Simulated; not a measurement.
# Amorphous B2O3: valence band and core levels, part 4 of 8

How wide do site differences make the core lines of amorphous B2O3?

DFT, PBE, plane-wave PAW, scalar-relativistic; PAW set soft_1.

So far. Step 4 (Dynamics at 1430 K): Beyond half the shortest lattice vector, 4.0 Å, g(r) counts periodic images.

## (5) Dynamics at 300 K

A short run with the thermostat set to 300 K, starting from rest and too brief to equilibrate, lets it settle further; the cutoff and mesh are cut down, since only a plausible structure is wanted.

The input, input.yaml:

```yaml
crystal:
  lattice:
    - [7.936535026, 0.0, 0.0]
    - [0.0, 7.936535026, 0.0]
    - [0.0, 0.0, 7.936535026]
  atoms:
    - { symbol: B, position: [0.5342151825, 0.685801846, 0.4930173346] }
    - { symbol: B, position: [0.3703435245, 1.2125844465, 0.2772767882] }
    - { symbol: B, position: [0.572761001, 0.3614454486, 0.4682700962] }
    - { symbol: B, position: [0.2162417048, 0.1406165432, 0.7774675048] }
    - { symbol: B, position: [0.6206190703, 0.2303312937, 0.0521647001] }
    - { symbol: B, position: [0.0554549943, 0.1101835719, 0.3318960665] }
    - { symbol: B, position: [0.6442654374, 0.7067141855, 0.2182866977] }
    - { symbol: B, position: [0.7786797116, 0.5202125957, 0.040622282] }
    - { symbol: B, position: [0.981897727, 0.4549476457, 0.8099720891] }
    - { symbol: B, position: [0.8723093128, 0.3181914114, 0.5452002121] }
    - { symbol: B, position: [0.2133520514, 0.6267894566, 0.8357808377] }
    - { symbol: B, position: [0.8373345804, 1.035896431, 1.0878418219] }
    - { symbol: B, position: [0.4445345902, 0.7488042982, 0.9588116819] }
    - { symbol: B, position: [0.4606916655, 0.9433485317, 0.7247103181] }
    - { symbol: B, position: [0.014865703, 0.8700242764, 0.920603675] }
    - { symbol: B, position: [0.8007938673, 0.9712207447, 0.688265194] }
    - { symbol: O, position: [0.9413264024, 0.8867679637, 0.727083581] }
    - { symbol: O, position: [0.5387546782, 0.5105248988, 0.504271572] }
    - { symbol: O, position: [0.4478997013, 0.9157836358, 0.8976514753] }
    - { symbol: O, position: [0.6876405101, 1.0689660381, 0.0358322904] }
    - { symbol: O, position: [0.4506017292, 0.7744646796, 0.621923715] }
    - { symbol: O, position: [0.3340837081, 1.0657528116, 0.6815103769] }
    - { symbol: O, position: [0.4765685007, 1.2357784067, 0.142926269] }
    - { symbol: O, position: [-0.1118179593, 0.8771981579, 1.0220077383] }
    - { symbol: O, position: [-0.0006542652, 1.1851840148, 0.4971763251] }
    - { symbol: O, position: [0.1299443238, 0.5207423702, -0.2648972719] }
    - { symbol: O, position: [0.1793924759, 0.8111047707, -0.0959004029] }
    - { symbol: O, position: [0.9192899648, 0.5461864871, 0.9372915517] }
    - { symbol: O, position: [0.6115631895, 0.779360824, 0.3711512386] }
    - { symbol: O, position: [0.6564528011, 1.0359502376, 0.6227979732] }
    - { symbol: O, position: [0.8797597622, 0.3539592266, 0.7119658023] }
    - { symbol: O, position: [0.9408160273, 1.1139360203, 0.199579452] }
    - { symbol: O, position: [-0.2233214302, 0.6125814399, 0.178291445] }
    - { symbol: O, position: [0.7330754986, 0.3166306407, 0.4616107652] }
    - { symbol: O, position: [0.5271506035, 0.7484414218, 1.1078570184] }
    - { symbol: O, position: [0.2161919279, 0.1279999376, 0.2747582291] }
    - { symbol: O, position: [0.4415355258, 0.2595130949, 0.4187244429] }
    - { symbol: O, position: [0.3679764732, 0.5974823321, -0.0914040839] }
    - { symbol: O, position: [0.7183942909, 0.3568246361, 0.0194427281] }
    - { symbol: O, position: [0.1290439219, 1.1874033215, 0.8917184234] }
kpoints:
  mp_grid: { grid: [1, 1, 1] }
scf:
  occupations: { method: fermi_dirac, width: 0.1 }
  n_extra_bands: 26
hamiltonian:
  xc: pbe
  pseudopotentials: { kind: paw, paw: { folder: soft_1 } }
output:
  forces: true
basis:
  ecutwfc: 320
md:
  timestep: 1.5
  n_steps: 264
  ensemble: nvt_langevin
  temperature: 300
  seed: 2
```

Run with:

```sh
$ dft run input.yaml --threads 8 --pin off --max-ram 23552MiB --backend cpu --events-out ev --progress --plain --runs-dir out
```

Numbers of over 12 decimals in the logs are rounded to 6 here.

The program printed:

```text
[...]
Crystal: 40 atoms, lattice volume = 499.911 Å³
Basis set: ecut = 320 eV, 6619 PW (Γ), exchange–correlation on 96×96×96 points (8 copies of the dense FFT grid, shifted against one another)
Bands: 122, of which v1, the nominal top of the filled ones, is band 96 counted from 1 (95 counted from 0)
Symmetry: 1 space group operations
k-points: 1
[...]
SCF iter   1: F=—  HF=-16149.201607 eV  |F-HF|=—  |Δ(HF+E_count)|=         —  Δρ=1.16e-1  dr2=5.98e1  ethr=3.10e-3  ⟨swp⟩=6.0  Hψ=515  notcnv=0  defer=2
[...]
SCF iter  13: F=-16131.261624 eV  HF=-16131.261624 eV  |F-HF|=2.73e-8  |Δ(HF+E_count)|=   3.35e-7  Δρ=2.67e-6  dr2=3.84e-8  ethr=2.08e-11  ⟨swp⟩=3.0  Hψ=418  notcnv=0
SCF 1 converged in 13 iterations: F = -16131.261624 eV  dr2 = 3.84e-8
[...]
md step     0: t =     0.00 fs  T =     0.0 K  F+E_penalty+E_count = -16131.26162385 eV  E_kin = 0.000000 eV  (13 SCF iters)
[...]
SCF iter   8: F=-16131.614963 eV  HF=-16131.614963 eV  |F-HF|=3.30e-9  |Δ(HF+E_count)|=   1.66e-8  Δρ=1.71e-6  dr2=1.75e-8  ethr=2.08e-11  ⟨swp⟩=3.0  Hψ=421  notcnv=0
SCF 2 converged in 8 iterations: F = -16131.614963 eV  dr2 = 1.75e-8
[...]
md step     1: t =     1.50 fs  T =    76.5 K  F+E_penalty+E_count = -16131.61496266 eV  E_kin = 0.395319 eV  (8 SCF iters)
[...]
SCF iter   9: F=-16132.503921 eV  HF=-16132.503921 eV  |F-HF|=1.42e-8  |Δ(HF+E_count)|=   1.65e-8  Δρ=1.89e-6  dr2=2.23e-8  ethr=2.08e-11  ⟨swp⟩=3.0  Hψ=421  notcnv=0
SCF 3 converged in 9 iterations: F = -16132.503921 eV  dr2 = 2.23e-8
[...]
md step     2: t =     3.00 fs  T =   266.3 K  F+E_penalty+E_count = -16132.50392093 eV  E_kin = 1.376980 eV  (9 SCF iters)
[... from here on, the SCF cycles and remarks between the steps are left out ...]
md step     3: t =     4.50 fs  T =   451.4 K  F+E_penalty+E_count = -16133.52263592 eV  E_kin = 2.333702 eV  (9 SCF iters)
md step     4: t =     6.00 fs  T =   594.0 K  F+E_penalty+E_count = -16134.38664450 eV  E_kin = 3.071217 eV  (10 SCF iters)
md step     5: t =     7.50 fs  T =   721.2 K  F+E_penalty+E_count = -16135.06513764 eV  E_kin = 3.728711 eV  (7 SCF iters)
md step     6: t =     9.00 fs  T =   837.8 K  F+E_penalty+E_count = -16135.60104601 eV  E_kin = 4.331809 eV  (7 SCF iters)
md step     7: t =    10.50 fs  T =   902.0 K  F+E_penalty+E_count = -16136.03401675 eV  E_kin = 4.663685 eV  (7 SCF iters)
md step     8: t =    12.00 fs  T =   940.3 K  F+E_penalty+E_count = -16136.37181312 eV  E_kin = 4.861544 eV  (7 SCF iters)
md step     9: t =    13.50 fs  T =   978.2 K  F+E_penalty+E_count = -16136.54796215 eV  E_kin = 5.057776 eV  (7 SCF iters)
md step    10: t =    15.00 fs  T =   938.5 K  F+E_penalty+E_count = -16136.49383636 eV  E_kin = 4.852283 eV  (9 SCF iters)
md step    11: t =    16.50 fs  T =   883.6 K  F+E_penalty+E_count = -16136.26989166 eV  E_kin = 4.568409 eV  (7 SCF iters)
md step    12: t =    18.00 fs  T =   814.4 K  F+E_penalty+E_count = -16136.01180242 eV  E_kin = 4.210742 eV  (7 SCF iters)
md step    13: t =    19.50 fs  T =   736.6 K  F+E_penalty+E_count = -16135.78647146 eV  E_kin = 3.808410 eV  (7 SCF iters)
md step    14: t =    21.00 fs  T =   687.3 K  F+E_penalty+E_count = -16135.55781180 eV  E_kin = 3.553552 eV  (6 SCF iters)
md step    15: t =    22.50 fs  T =   617.0 K  F+E_penalty+E_count = -16135.28867494 eV  E_kin = 3.190280 eV  (7 SCF iters)
md step    16: t =    24.00 fs  T =   572.0 K  F+E_penalty+E_count = -16135.02133183 eV  E_kin = 2.957653 eV  (7 SCF iters)
md step    17: t =    25.50 fs  T =   526.7 K  F+E_penalty+E_count = -16134.85694241 eV  E_kin = 2.723146 eV  (7 SCF iters)
md step    18: t =    27.00 fs  T =   536.4 K  F+E_penalty+E_count = -16134.88939843 eV  E_kin = 2.773243 eV  (7 SCF iters)
md step    19: t =    28.50 fs  T =   556.4 K  F+E_penalty+E_count = -16135.10423193 eV  E_kin = 2.876708 eV  (7 SCF iters)
md step    20: t =    30.00 fs  T =   570.3 K  F+E_penalty+E_count = -16135.36571594 eV  E_kin = 2.948452 eV  (9 SCF iters)
md step    21: t =    31.50 fs  T =   594.6 K  F+E_penalty+E_count = -16135.57229856 eV  E_kin = 3.074330 eV  (7 SCF iters)
md step    22: t =    33.00 fs  T =   615.1 K  F+E_penalty+E_count = -16135.70962791 eV  E_kin = 3.180322 eV  (7 SCF iters)
md step    23: t =    34.50 fs  T =   629.9 K  F+E_penalty+E_count = -16135.79349514 eV  E_kin = 3.256608 eV  (7 SCF iters)
md step    24: t =    36.00 fs  T =   613.4 K  F+E_penalty+E_count = -16135.82485726 eV  E_kin = 3.171467 eV  (7 SCF iters)
md step    25: t =    37.50 fs  T =   609.1 K  F+E_penalty+E_count = -16135.86309718 eV  E_kin = 3.149358 eV  (7 SCF iters)
md step    26: t =    39.00 fs  T =   644.1 K  F+E_penalty+E_count = -16135.99415709 eV  E_kin = 3.330416 eV  (7 SCF iters)
md step    27: t =    40.50 fs  T =   675.7 K  F+E_penalty+E_count = -16136.20543147 eV  E_kin = 3.493382 eV  (7 SCF iters)
md step    28: t =    42.00 fs  T =   689.0 K  F+E_penalty+E_count = -16136.41542480 eV  E_kin = 3.562264 eV  (7 SCF iters)
md step    29: t =    43.50 fs  T =   723.0 K  F+E_penalty+E_count = -16136.55206296 eV  E_kin = 3.738176 eV  (7 SCF iters)
md step    30: t =    45.00 fs  T =   724.6 K  F+E_penalty+E_count = -16136.58233948 eV  E_kin = 3.746480 eV  (9 SCF iters)
md step    31: t =    46.50 fs  T =   712.1 K  F+E_penalty+E_count = -16136.50285137 eV  E_kin = 3.681882 eV  (7 SCF iters)
md step    32: t =    48.00 fs  T =   680.9 K  F+E_penalty+E_count = -16136.34931924 eV  E_kin = 3.520593 eV  (7 SCF iters)
md step    33: t =    49.50 fs  T =   631.3 K  F+E_penalty+E_count = -16136.18651865 eV  E_kin = 3.264276 eV  (7 SCF iters)
md step    34: t =    51.00 fs  T =   600.3 K  F+E_penalty+E_count = -16136.05406256 eV  E_kin = 3.103536 eV  (7 SCF iters)
md step    35: t =    52.50 fs  T =   592.3 K  F+E_penalty+E_count = -16136.01122824 eV  E_kin = 3.062517 eV  (7 SCF iters)
md step    36: t =    54.00 fs  T =   596.3 K  F+E_penalty+E_count = -16136.11694376 eV  E_kin = 3.083149 eV  (7 SCF iters)
md step    37: t =    55.50 fs  T =   643.3 K  F+E_penalty+E_count = -16136.33244787 eV  E_kin = 3.325906 eV  (7 SCF iters)
md step    38: t =    57.00 fs  T =   682.5 K  F+E_penalty+E_count = -16136.53465918 eV  E_kin = 3.528905 eV  (7 SCF iters)
md step    39: t =    58.50 fs  T =   699.3 K  F+E_penalty+E_count = -16136.65648273 eV  E_kin = 3.615796 eV  (7 SCF iters)
[...]
md step    60: t =    90.00 fs  T =   617.3 K  F+E_penalty+E_count = -16137.15920413 eV  E_kin = 3.191436 eV  (9 SCF iters)
md step    61: t =    91.50 fs  T =   610.1 K  F+E_penalty+E_count = -16137.14097278 eV  E_kin = 3.154664 eV  (7 SCF iters)
md step    62: t =    93.00 fs  T =   596.3 K  F+E_penalty+E_count = -16137.05899788 eV  E_kin = 3.083154 eV  (7 SCF iters)
md step    63: t =    94.50 fs  T =   568.2 K  F+E_penalty+E_count = -16136.93949651 eV  E_kin = 2.937845 eV  (7 SCF iters)
md step    64: t =    96.00 fs  T =   535.7 K  F+E_penalty+E_count = -16136.83671238 eV  E_kin = 2.769849 eV  (8 SCF iters)
md step    65: t =    97.50 fs  T =   523.8 K  F+E_penalty+E_count = -16136.79702231 eV  E_kin = 2.708030 eV  (7 SCF iters)
md step    66: t =    99.00 fs  T =   523.7 K  F+E_penalty+E_count = -16136.82656717 eV  E_kin = 2.707886 eV  (7 SCF iters)
md step    67: t =   100.50 fs  T =   537.7 K  F+E_penalty+E_count = -16136.89770466 eV  E_kin = 2.779877 eV  (7 SCF iters)
md step    68: t =   102.00 fs  T =   533.4 K  F+E_penalty+E_count = -16136.93010382 eV  E_kin = 2.758147 eV  (7 SCF iters)
md step    69: t =   103.50 fs  T =   526.3 K  F+E_penalty+E_count = -16136.88883521 eV  E_kin = 2.721089 eV  (7 SCF iters)
md step    70: t =   105.00 fs  T =   502.8 K  F+E_penalty+E_count = -16136.81720185 eV  E_kin = 2.599852 eV  (9 SCF iters)
SCF iter   1: F=—  HF=-16136.807407 eV  |F-HF|=—  |Δ(HF+E_count)|=         —  Δρ=6.10e-4  dr2=1.39e-3  ethr=7.95e-6  ⟨swp⟩=4.0  Hψ=265  notcnv=0  defer=17
[...]
SCF iter   7: F=-16136.807202 eV  HF=-16136.807202 eV  |F-HF|=5.73e-9  |Δ(HF+E_count)|=   4.64e-9  Δρ=1.54e-6  dr2=1.15e-8  ethr=2.08e-11  ⟨swp⟩=4.0  Hψ=382  notcnv=0
SCF 72 converged in 7 iterations: F = -16136.807202 eV  dr2 = 1.15e-8
md step    71: t =   106.50 fs  T =   490.7 K  F+E_penalty+E_count = -16136.80720203 eV  E_kin = 2.536908 eV  (7 SCF iters)
SCF iter   1: F=—  HF=-16136.911134 eV  |F-HF|=—  |Δ(HF+E_count)|=         —  Δρ=6.31e-4  dr2=1.44e-3  ethr=7.25e-6  ⟨swp⟩=4.0  Hψ=341  notcnv=0  defer=21
[...]
SCF iter   6: F=
```

Run time: 2.6 min. Hardware: 8 threads of Arm Neoverse V2, shared host; peak memory 0.44 GiB.

Rows from the run:

| time (fs) | T (K) | potential (meV/atom) |
| --- | --- | --- |
| 0.0 | 0 | 0.0 |
| 27.0 | 536 | -90.7 |
| 52.5 | 592 | -118.7 |
| 79.5 | 661 | -149.0 |
| 105.0 | 503 | -138.9 |
| 132.0 | 448 | -153.0 |
| 159.0 | 510 | -173.1 |
| 184.5 | 379 | -176.5 |
| 211.5 | 424 | -189.1 |
| 237.0 | 411 | -204.2 |
| 264.0 | 393 | -207.0 |
| 291.0 | 341 | -203.7 |
| 316.5 | 337 | -199.5 |
| 343.5 | 362 | -205.7 |
| 369.0 | 307 | -204.1 |
| 396.0 | 376 | -213.1 |

Mean square displacement at the end: B 0.34 Å², O 0.52 Å².

Positions (Å) and forces (eV/Å) at 396.0 fs:

```xyz
40
Lattice="7.937 0.000 0.000 0.000 7.937 0.000 0.000 0.000 7.937" Properties=species:S:1:pos:R:3:forces:R:3 pbc="T T T"
B     4.174    5.779    3.884   -0.651    0.243   -0.663
B     2.613   10.048    1.844   -0.798    1.259    2.222
B     4.164    3.344    3.685   -0.024   -0.131    0.262
B     1.557    1.418    5.953    0.626   -0.773   -0.292
B     4.598    1.761    0.508    1.251    0.125   -0.181
B     0.076    2.019    2.490    1.228   -1.382   -1.243
B     5.197    5.408    1.770   -0.443    1.178    0.890
B     6.304    3.774    0.411    0.780    0.012    0.999
B     7.736    3.384    6.457    2.646    0.686    0.342
B     6.606    2.697    4.424   -0.208    1.202    0.520
B     1.492    5.149    6.693    1.173   -0.799    0.661
B     6.670    8.434    8.894   -0.477   -0.444   -0.853
B     3.800    5.492    7.649   -0.976   -1.115    0.290
B     3.490    7.770    5.143    0.385    0.771   -1.383
B    -0.214    6.859    7.249    0.717    0.700    0.272
B     5.411    7.047    6.339    0.564    0.642   -0.787
O     6.808    6.996    6.211   -0.782   -0.150    0.997
O     3.806    4.558    4.288   -0.129   -1.181    0.212
O     4.666    5.955    6.693    0.331    0.235    0.285
O     5.387    8.552    0.408   -0.017   -0.347   -0.029
O     3.327    6.860    4.142    0.025    0.380    1.475
O     2.434    8.684    5.328    0.400   -0.258   -0.384
O     3.260    9.565    0.782    1.450   -0.323   -0.900
O    -0.441    7.389    8.532   -0.059    0.149   -0.675
O    -0.165   10.352    3.741    0.594    0.787    1.579
O     0.823    4.292   -2.032   -1.131   -0.875   -0.306
O     1.103    6.418   -0.908   -1.600    0.881    0.177
O     7.553    3.732    7.811   -1.244   -0.641   -0.473
O     5.242    5.921    3.059    0.383    0.418   -0.477
O     4.697    8.103    5.720    0.073   -1.055    0.435
O     6.614    3.093    5.729   -0.345   -0.445   -0.841
O     6.958    9.367    1.874   -0.529   -0.093   -0.082
O    -1.632    4.781    1.360   -0.351   -0.278   -0.193
O     5.401    2.764    3.816   -1.455   -0.280   -1.148
O     4.040    5.621    8.989    0.621    0.079    0.403
O     1.270    1.942    1.795   -1.177    0.166    0.643
O     3.132    2.761    2.989    0.323   -0.626   -0.969
O     2.689    4.748   -0.609   -0.022    0.600   -0.997
O     5.165    2.995    0.320   -0.184    0.089   -0.302
O     0.640    9.842    6.600   -0.969    0.591    0.513
```

From the last frames. The pair distribution g(r) by r; read off at these points:

| r (Å) | O–O | O–B | B–B |
| --- | --- | --- | --- |
| 0.03 | 0 | 0 | 0 |
| 0.17 | 0 | 0 | 0 |
| 0.31 | 0 | 0 | 0 |
| 0.45 | 0 | 0 | 0 |
| 0.66 | 0 | 0 | 0 |
| 0.80 | 0 | 0 | 0 |
| 0.94 | 0 | 0 | 0 |
| 1.08 | 0 | 0 | 0 |
| 1.22 | 0 | 1.01 | 0 |
| 1.35 | 0 | 23.3 | 0 |
| 1.49 | 0 | 0.167 | 0 |
| 1.63 | 0 | 0 | 0 |
| 1.84 | 0 | 0 | 0 |
| 1.98 | 0 | 0 | 0 |
| 2.12 | 0 | 0 | 0 |
| 2.26 | 2.10 | 0 | 0 |
| 2.40 | 6.76 | 0 | 3.90 |
| 2.53 | 0.580 | 0.145 | 2.79 |
| 2.67 | 0 | 0.183 | 2.19 |
| 2.88 | 0.269 | 1.01 | 0 |
| 3.02 | 0.899 | 1.37 | 0.981 |
| 3.16 | 0.896 | 1.14 | 0.336 |
| 3.30 | 1.05 | 1.35 | 0.257 |
| 3.44 | 1.05 | 1.28 | 0.568 |
| 3.58 | 0.603 | 2.01 | 1.27 |
| 3.72 | 0.594 | 2.11 | 0.486 |
| 3.92 | 0.953 | 0.993 | 1.78 |
| 4.06 | 1.16 | 0.486 | 0.881 |
| 4.20 | 1.06 | 1.01 | 1.74 |
| 4.34 | 1.72 | 0.693 | 1.40 |
| 4.48 | 1.09 | 0.818 | 1.73 |
| 4.62 | 0.828 | 1.05 | 0.918 |
| 4.76 | 1.11 | 0.989 | 1.41 |
| 4.90 | 0.622 | 0.646 | 1.00 |
| 5.10 | 0.544 | 0.873 | 0.687 |
| 5.24 | 0.968 | 0.644 | 0.977 |
| 5.38 | 0.429 | 1.00 | 0.444 |
| 5.52 | 1.29 | 1.25 | 0.422 |

Beyond half the shortest lattice vector, 4.0 Å, g(r) counts periodic images.

This step gave:

```
free energy       : -16139.7846 eV
Fermi energy      : 3.153 eV
gap by band count : 4.868 eV
```

[end of part 4 of 8]

[Logs are printed without paths, hosts, clocks, repeated set-up lines and the standing remarks that a program may print on its own settings, such as how far it seeks lower states.]

[Hosts, paths, dates, database ids (printed as entryN), source tags and the programs' standing remarks are cut or masked in the printed files.]

[Maps of the electrostatic potential energy from the program leave out the sawtooth potential of an applied field or a dipole correction, so their vacuum need not be flat; work functions include it.]
